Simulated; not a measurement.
# Simulated STM of Pt(110)-(3x1)-Sn surface alloy, part 3 of 3

What would an STM show on Pt(110)-(3x1)-Sn surface alloy at several biases?

Plane-wave DFT, r2SCAN, built-in PAW (the session's first sound run).

So far, work function, upper face (eV): step 2 (relaxation) 4.87.

## 3. Band densities for the images (continued)

Level of this step: plane-wave DFT, r2SCAN, built-in PAW; Tersoff-Hamann images.

Band density in the cb plane at fractional x = 0.000, with atoms of Pt and Sn within 0.2 Å of it.

Ten steps, logarithmic in the rise over the least value, from '0' (0.0 Å⁻³) to '9' (1.3 Å⁻³), each cell a mean:
```
00246899973368887426898864210000000000000000
00135777752257776324788753210000000000000000
00123444431124443112456432100000000000000000
00122333210012222101233222100000000000000000
00124566531124554211112222110000000000000000
01246888863147776431112233210000000000000000
01257999984258887632111123310000000000000000
01257999984258888642111123311000000000000000
01246888863147777531112233210000000000000000
00134566542124554311112222210000000000000000
00122333210012222101222222100000000000000000
00123444321023433102455432100000000000000000
00135777752246775314688753110000000000000000
00246899973368887426898864210000000000000000
00246899974378887426899874210000000000000000
00246888863368887425789864210000000000000000
00134677642246665213577643100000000000000000
00123444321023332101233322100000000000000000
00123333320012332101233221100000000000000000
00124666641146664212566543100000000000000000
00236888863368887424788864210000000000000000
00246899974368887426899974210000000000000000
```
Columns run along c (16.0 Å, from fractional 0.27 to 0.97 of the cell), rows up along b (8.3 Å). Atoms in or near the plane, at fractional coordinates: Pt at (0.37, 0.00), Pt at (0.37, 0.33), Pt at (0.37, 0.67), Pt at (0.49, 0.00), Pt at (0.49, 0.33), Pt at (0.50, 0.67), Pt at (0.61, 0.00), Pt at (0.61, 0.34), Sn at (0.62, 0.67).

By hand: a state at energy E under a flat barrier decays with κ = 0.512 √(barrier in eV) Å⁻¹. For the window at +0.2 V the mean barrier is 4.88 − (+0.10) = 4.78 eV, so κ = 1.12 Å⁻¹ for states at the zone centre; the fit gives 1.19 Å⁻¹. It is larger, as for states with momentum along the surface, which decay faster.

Over the biases and setpoints the corrugation runs from 0.30 to 1.00 Å.

## 4. A changed input

A run with a changed input: it repeats the earlier run that gave the images with kpoints.mp_grid.grid from [16, 8, 1] to [4, 2, 1]; its output block differs too.

input.yaml

```yaml
crystal:
  lattice:
    - [3.92, 0.0, 0.0]
    - [0.0, 8.3155757468, 0.0]
    - [0.0, 0.0, 22.8917171645]
  atoms:
    - { symbol: Pt, position: [0.0, 1.7e-09, 0.3713133418] }
    - { symbol: Pt, position: [0.0, 0.3333333317, 0.3713133418] }
    - { symbol: Pt, position: [0.0, 0.6666666667, 0.3713133418] }
    - { symbol: Pt, position: [0.5, 0.1666666667, 0.4318561696] }
    - { symbol: Pt, position: [0.5, 0.5000000017, 0.4318561696] }
    - { symbol: Pt, position: [0.5, 0.8333333317, 0.4318561696] }
    - { symbol: Pt, position: [0.0, 0.0014398969, 0.4912140726] }
    - { symbol: Pt, position: [0.0, 0.3318934364, 0.4912140726] }
    - { symbol: Pt, position: [0.0, 0.6666666667, 0.4954601268] }
    - { symbol: Pt, position: [0.5, 0.1666666667, 0.5586194127] }
    - { symbol: Pt, position: [0.5, 0.5026236882, 0.5589526115] }
    - { symbol: Pt, position: [0.5, 0.8307096451, 0.5589526115] }
    - { symbol: Pt, position: [0.0, -0.0025511772, 0.6098446208] }
    - { symbol: Pt, position: [0.0, 0.3358845106, 0.6098446208] }
    - { symbol: Sn, position: [0.0, 0.6666666667, 0.6223543136] }
kpoints:
  mp_grid: { grid: [4, 2, 1] }
hamiltonian:
  xc: r2scan
scf:
  occupations: { method: fermi_dirac, width: 0.05 }
  convergence: { dr2_threshold: 1.0e-09 }
  n_extra_bands: 30
efield:
  axis: 3
  dipole_correction: true
  ramp_position: 0.97
  ramp_width: 0.06
output:
  band_densities: [{ e_range: [-0.7, 0] }, { e_range: [0, 0.7] }]
  write_potential: true
  write_density: true
  volumetric_format: npy
```

Launch:

```bash
$ dft run input.yaml --threads 8 --pin off --max-ram 12288MiB --backend cpu --events-out ev --progress --plain --runs-dir out
```

Numbers of over 12 decimals in the logs are rounded to 6 here.

Output:

```text
[...]
Crystal: 15 atoms, lattice volume = 746.203 Å³
Basis set: ecut = 500 eV, 18883 PW (Γ), exchange–correlation on 120×256×720 points (64 copies of the dense FFT grid, shifted against one another)
Bands: 163, of which v1, the nominal top of the filled ones, is band 133 counted from 1 (132 counted from 0)
Symmetry: 4 space group operations
[...]
k-points: 6 of 8
[...]
SCF iter   1: F=—  HF=-181547.962504 eV  |F-HF|=—  |Δ(HF+E_count)|=         —  Δρ=1.16e-2  dr2=4.51e0  dr2_τ=2.10e-1  ethr=1.77e-3  p=0.049 e·Å  D=1.20e-2 V/Å  ΔV_dip=-0.27 eV  dr2_dipole=1.26e0  V_vac-E_F(+/−)=5.13/5.41 eV  ⟨swp⟩=7.7  Hψ=4066  notcnv=0  defer=57
[...]
SCF iter  19: F=-181547.918176 eV  HF=-181547.918176 eV  |F-HF|=3.49e-10  |Δ(HF+E_count)|=  2.91e-11  Δρ=6.25e-8  dr2=9.14e-11  dr2_τ=3.59e-12  ethr=1.00e-12  p=0.076 e·Å  D=1.84e-2 V/Å  ΔV_dip=-0.42 eV  dr2_dipole=1.23e-12  V_vac-E_F(+/−)=4.85/5.27 eV  ⟨swp⟩=5.8  Hψ=1715  notcnv=0
SCF 1 converged in 19 iterations: F = -181547.918176 eV  dr2 = 9.14e-11
[...]
SCF converged after 19 iterations
[...]
Free energy (F): -181547.918176 eV
[...]
Internal energy: -181547.777556 eV  (E = F + TS)
E sigma→0 (E₀):  -181547.847866 eV
Entropy (-TS):   -0.140620 eV (-9.375 meV/atom)
Fermi energy:    3.419270 eV
Dipole field:    D = 0.018382 V/Å  (p = 0.075802 e·Å, saw-weighted, corrected)
Work function:   Φ+ = 4.8478 eV   Φ− = 5.2686 eV
[...]
--- Band table (eV; the first three rows and the last of 6) ---
  k-point 0: bands = [... 129 lower, 3.0762, 3.0770, 3.1203, 3.2629, 3.5887, 3.6552, 3.7153, 3.8646, ... 26 higher]
  k-point 1: bands = [... 129 lower, 3.1965, 3.2349, 3.3819, 3.4664, 3.5112, 3.5816, 3.9664, 3.9701, ... 26 higher]
  k-point 2: bands = [... 129 lower, 2.9658, 3.0829, 3.2369, 3.2727, 3.4181, 3.4651, 3.5632, 3.6707, ... 26 higher]
  k-point 5: bands = [... 129 lower, 3.1574, 3.2516, 3.4760, 3.5333, 3.5375, 3.6605, 3.7463, 4.0165, ... 26 higher]
--- Band densities, each state counted as filled ---
  window                                       electrons  max residual (eV)  cut levels
  e_range: [-0.7, 0]                           16.750000             3.6e-6           0
  e_range: [0, 0.7]                             9.000000             1.7e-4           0
```

The job ended after 39 s (8 threads of Intel Xeon 6975P-C (Granite Rapids), shared host; peak memory 4.3 GiB).

```
                                      quantity  this run  earlier run  difference
                work function, upper face (eV)     4.848        4.875      -0.027
                work function, lower face (eV)     5.269        5.322      -0.054
                 dipole along the normal (e·Å)   0.07580      0.08051     -0.0047
                decay constant at -0.7 V (Å⁻¹)     1.256        1.249      0.0065
corrugation at -0.7 V, setpoint from 2.5 Å (Å)     1.009       0.9998      0.0087
                decay constant at +0.7 V (Å⁻¹)     1.214        1.201       0.012
corrugation at +0.7 V, setpoint from 2.5 Å (Å)    0.8305       0.7512       0.079
```

What moves beyond 0.01 in its unit (for the dipole 0.5 % and 5e-5 e·Å, for corrugations under 0.1 Å a tenth of their size): dipole along the normal (-0.00471 e·Å), corrugation at +0.7 V, setpoint from 2.5 Å (+0.0792 Å), work function, lower face (-0.0536 eV), work function, upper face (-0.0275 eV) and decay constant at +0.7 V (+0.0124 Å⁻¹).

The change shows in the results, which are not taken further.

## 5. A changed input

This step: plane-wave DFT, r2SCAN, built-in PAW; Tersoff-Hamann images, but for the change named below.

Another changed input: it repeats the earlier run that gave the images with magnetization to spin_polarized: true, scf.occupations.method from fermi_dirac to gaussian, scf.occupations.width from 0.05 to 0.2 and basis.ecutrho_ratio to 4; its output block differs too.

input.yaml

```yaml
crystal:
  lattice:
    - [3.92, 0.0, 0.0]
    - [0.0, 8.3155757468, 0.0]
    - [0.0, 0.0, 22.8917171645]
  atoms:
    - { symbol: Pt, position: [0.0, 1.7e-09, 0.3713133418], spin: 4.0 }
    - { symbol: Pt, position: [0.0, 0.3333333317, 0.3713133418], spin: 4.0 }
    - { symbol: Pt, position: [0.0, 0.6666666667, 0.3713133418], spin: 1.0 }
    - { symbol: Pt, position: [0.5, 0.1666666667, 0.4318561696], spin: -2.0 }
    - { symbol: Pt, position: [0.5, 0.5000000017, 0.4318561696], spin: -2.0 }
    - { symbol: Pt, position: [0.5, 0.8333333317, 0.4318561696], spin: -0.5 }
    - { symbol: Pt, position: [0.0, 0.0014398969, 0.4912140726], spin: -1.0 }
    - { symbol: Pt, position: [0.0, 0.3318934364, 0.4912140726], spin: -1.0 }
    - { symbol: Pt, position: [0.0, 0.6666666667, 0.4954601268], spin: 4.0 }
    - { symbol: Pt, position: [0.5, 0.1666666667, 0.5586194127], spin: 2.0 }
    - { symbol: Pt, position: [0.5, 0.5026236882, 0.5589526115], spin: -0.5 }
    - { symbol: Pt, position: [0.5, 0.8307096451, 0.5589526115], spin: 1.0 }
    - { symbol: Pt, position: [0.0, -0.0025511772, 0.6098446208], spin: 2.0 }
    - { symbol: Pt, position: [0.0, 0.3358845106, 0.6098446208], spin: 4.0 }
    - { symbol: Sn, position: [0.0, 0.6666666667, 0.6223543136], spin: -1.0 }
kpoints:
  mp_grid: { grid: [16, 8, 1] }
hamiltonian:
  xc: r2scan
scf:
  occupations: { method: gaussian, width: 0.2 }
  convergence: { dr2_threshold: 1.0e-09 }
  n_extra_bands: 30
efield:
  axis: 3
  dipole_correction: true
  ramp_position: 0.97
  ramp_width: 0.06
output:
  band_densities: [{ e_range: [-0.7, 0] }, { e_range: [0, 0.7] }]
  write_potential: true
  write_density: true
  volumetric_format: npy
magnetization:
  spin_polarized: true
basis:
  ecutrho_ratio: 4
```

Output:

```text
Warning: the band count 163 (scf.n_extra_bands) hosts the net moment |M| = 14.0000 μB (N_el = 266) but caps the reachable moment at 2·n_bands − N_el = 60.0000 μB, below the 178 bands that the automatic rule leaves for it — a moment growing past the seed, or the majority channel's smearing tail, pins there with fewer empty majority states than that count leaves; raise or omit scf.n_extra_bands unless the cap is intended
Warning: where an SCF of this run starts from atoms to list the orders of its open shells, Pt (sites 0, 1, 8, 13, from 0) starts with 1.00 μB on its 5d shell and 1.00 μB on its 6s shell, in the place of the 4.00 μB that the deck gives it: its open shells can hold no more by Hund's first rule. To start from spheres of the given moment, type scf.initial_density.shell_occupations: []
[...]
Crystal: 15 atoms, lattice volume = 746.203 Å³
Basis set: ecut = 500 eV, 18883 PW (Γ), exchange–correlation on 120×256×720 points (64 copies of the dense FFT grid, shifted against one another)
Bands: 163, of which v1, the nominal top of the filled ones, is band 133 counted from 1 (132 counted from 0)
Symmetry: 2 space group operations
k-points: 45 of 128 (time reversal used)
[...]
Starting moments: Σ|m| = 30 μB on 15 of 15 sites
[...]
SCF iter   1: F=—  HF=-181544.691338 eV  |F-HF|=—  |Δ(HF+E_count)|=         —  Δρ=2.41e-2 (↑2.40e-2 ↓2.41e-2)  dr2=8.97e0  dr2_τ=3.99e-1  dr2_m=1.90e0  M=2.359 μB ∫|m|=7.783 μB  β_m=0.49  ethr=2.75e-3  p=0.000 e·Å  D=7.71e-7 V/Å  ΔV_dip=-0.00 eV  dr2_dipole=1.20e-1  V_vac-E_F(+/−)=5.26/5.26 eV  ⟨swp⟩=3.9  Hψ=104879  notcnv=0  defer=6
[...]
spin=Collinear: LDOS preconditioning applied to the charge; magnetization (m = ρ↑ − ρ↓) channel mixes plain (no charge-response kernel on spin).
SCF iter   2: F=—  HF=-181542.982466 eV  |F-HF|=—  |Δ(HF+E_count)|=    1.71e0  Δρ=1.33e-2 (↑1.25e-2 ↓1.33e-2)  dr2=1.65e0  dr2_τ=9.31e-2  dr2_m=6.43e-1  M=2.054 μB ∫|m|=6.618 μB  β_m=0.68  ethr=2.75e-3  p=0.021 e·Å  D=5.08e-3 V/Å  ΔV_dip=-0.12 eV  dr2_dipole=1.08e-1  V_vac-E_F(+/−)=5.39/5.50 eV  ⟨swp⟩=3.3  Hψ=25934  notcnv=0  defer=148  κ⁻¹=1.0e0(r=1)
[...]
SCF iter  32: F=-181547.838992 eV  HF=-181547.838992 eV  |F-HF|=2.91e-11  |Δ(HF+E_count)|=  1.16e-10  Δρ=1.06e-7 (↑1.06e-7 ↓7.94e-8)  dr2=1.99e-10  dr2_τ=6.99e-12  dr2_m=4.74e-11  M=2.096 μB ∫|m|=2.332 μB  ethr=1.00e-12  p=0.079 e·Å  D=1.92e-2 V/Å  ΔV_dip=-0.44 eV  dr2_dipole=1.01e-11  V_vac-E_F(+/−)=4.87/5.31 eV  ⟨swp⟩=7.8  Hψ=38036  notcnv=0
SCF 1 converged in 32 iterations: F = -181547.838992 eV  dr2 = 1.99e-10
[...]
this state was not tested for a lower state beside it, because the mixer in use, unlike msr1, does not test its closes by its own steps (another_mixer; see scf.mixing.algorithm and scf.lower_state_search)
SCF converged after 32 iterations
[...]
Magnetization: 2.0961 μB (134.0480 up, 131.9520 down)
Absolute magnetization: 2.3331 μB (∫|ρ↑−ρ↓|, with the PAW one-centre terms)
[...]
Per-site moments (μB) at R_I (Å): [(0.288409, 1.132213), (0.288408, 1.132213), (0.139793, 1.143392), (0.227746, 1.135365), (0.148713, 1.140328), (0.148711, 1.140328), (0.239506, 1.120292), (0.239506, 1.120292), (0.070907, 1.149031), (0.044115, 1.106602), (0.017786, 1.100788), (0.017785, 1.100788), (0.079860, 1.100788), (0.079860, 1.100788), (-0.0098017, 1.140773)]
Free energy (F): -181547.838992 eV
[...]
Internal energy: -181547.441518 eV  (E = F + TS)
E sigma→0 (E₀):  -181547.640255 eV
Entropy (-TS):   -0.397474 eV (-26.498 meV/atom)
Fermi energy:    3.391446 eV
Dipole field:    D = 0.019193 V/Å  (p = 0.079147 e·Å, saw-weighted, corrected)
Work function:   Φ+ = 4.8741 eV   Φ− = 5.3134 eV
[...]
--- Band table (eV; the first three rows and the last of 90) ---
  k-point 0 ↑: bands = [... 129 lower, 2.9822, 2.9921, 3.0085, 3.1787, 3.4472, 3.5112, 3.6034, 3.7800, ... 26 higher]
  k-point 1 ↑: bands = [... 129 lower, 3.0204, 3.0363, 3.2191, 3.3749, 3.4783, 3.5188, 3.5703, 3.7199, ... 26 higher]
  k-point 2 ↑: bands = [... 129 lower, 3.0862, 3.1495, 3.2875, 3.4137, 3.4903, 3.5055, 3.6291, 3.8011, ... 26 higher]
  k-point 44 ↓: bands = [... 129 lower, 3.2854, 3.3390, 3.4889, 3.6175, 3.6240, 3.7722, 3.8398, 4.0125, ... 26 higher]
--- Band densities, each state counted as filled ---
  window                                       electrons  max residual (eV)  cut levels
  e_range: [-0.7, 0]                 8.664062 + 8.429688             2.7e-6           0
  e_range: [0, 0.7]                  3.703125 + 5.281250             4.7e-4           0
```

It took 17 min on 8 threads; peak memory 10 GiB; 2.2 h of CPU time.

```
                                      quantity  this run  earlier run  difference
                work function, upper face (eV)     4.874        4.875     -0.0012
                work function, lower face (eV)     5.313        5.322     -0.0087
                 dipole along the normal (e·Å)   0.07915      0.08051     -0.0014
                             total moment (μB)     2.096            0         2.1
                decay constant at -0.7 V (Å⁻¹)     1.249        1.249     -2.8e-4
corrugation at -0.7 V, setpoint from 2.5 Å (Å)    0.9437       0.9998      -0.056
                decay constant at +0.7 V (Å⁻¹)     1.202        1.201      5.8e-4
corrugation at +0.7 V, setpoint from 2.5 Å (Å)    0.7429       0.7512     -0.0084
```

What moves beyond 0.01 in its unit (for the dipole 0.5 % and 5e-5 e·Å, for corrugations under 0.1 Å a tenth of their size): total moment (+2.1 μB), corrugation at -0.7 V, setpoint from 2.5 Å (-0.0561 Å) and dipole along the normal (-0.00137 e·Å).

The change shows in the results, which are not taken further.

## 6. What came out

- work function: 4.88 eV
- filled states, sample bias -0.2 V, setpoint the mean density at 2.5 Å: corrugation 0.71 Å, highest over Sn
- filled states, sample bias -0.2 V, setpoint the mean density at 4 Å: corrugation 0.30 Å, highest over Pt
- filled states, sample bias -0.7 V, setpoint the mean density at 2.5 Å: corrugation 1.00 Å, highest over Sn
- filled states, sample bias -0.7 V, setpoint the mean density at 4 Å: corrugation 0.64 Å, highest over Sn
- filled states, sample bias -1.5 V, setpoint the mean density at 2.5 Å: corrugation 0.96 Å, highest over Sn
- filled states, sample bias -1.5 V, setpoint the mean density at 4 Å: corrugation 0.61 Å, highest over Sn
- empty states, sample bias +0.2 V, setpoint the mean density at 2.5 Å: corrugation 0.78 Å, highest over Pt
- empty states, sample bias +0.2 V, setpoint the mean density at 4 Å: corrugation 0.39 Å, highest over Pt
- empty states, sample bias +0.7 V, setpoint the mean density at 2.5 Å: corrugation 0.75 Å, highest over Sn
- empty states, sample bias +0.7 V, setpoint the mean density at 4 Å: corrugation 0.48 Å, highest 1.4 Å off the nearest upper atom (Pt)
- empty states, sample bias +1.5 V, setpoint the mean density at 2.5 Å: corrugation 0.98 Å, highest over Sn
- empty states, sample bias +1.5 V, setpoint the mean density at 4 Å: corrugation 0.58 Å, highest over Sn

What this shows: The bright spots lie over Sn or, by bias and height, over Pt in the filled states and over Pt or, by bias and height, over Sn or, by bias and height, over a site between the upper atoms in the empty states, with corrugations from 0.30 to 1.00 Å. Between 3 and 5 Å the density falls as exp(−2κz) with κ from 1.11 to 1.28 Å⁻¹, so the current drops by a factor of 9.2 to 13 per ångström. The Tersoff-Hamann model takes an s-wave tip and leaves out forces between tip and sample. Images nearer than 3 Å are at the edge of what it can describe. The in-plane cell was held at the value typed in, not relaxed. Spin-orbit coupling is left out, which matters for the bands of elements this heavy.

[Logs are printed without paths, hosts, clocks, repeated set-up lines and the standing remarks that a program may print on its own settings, such as how far it seeks lower states.]

[Hosts, paths, dates, database ids (printed as entryN), source tags and the programs' standing remarks are cut or masked in the printed files.]
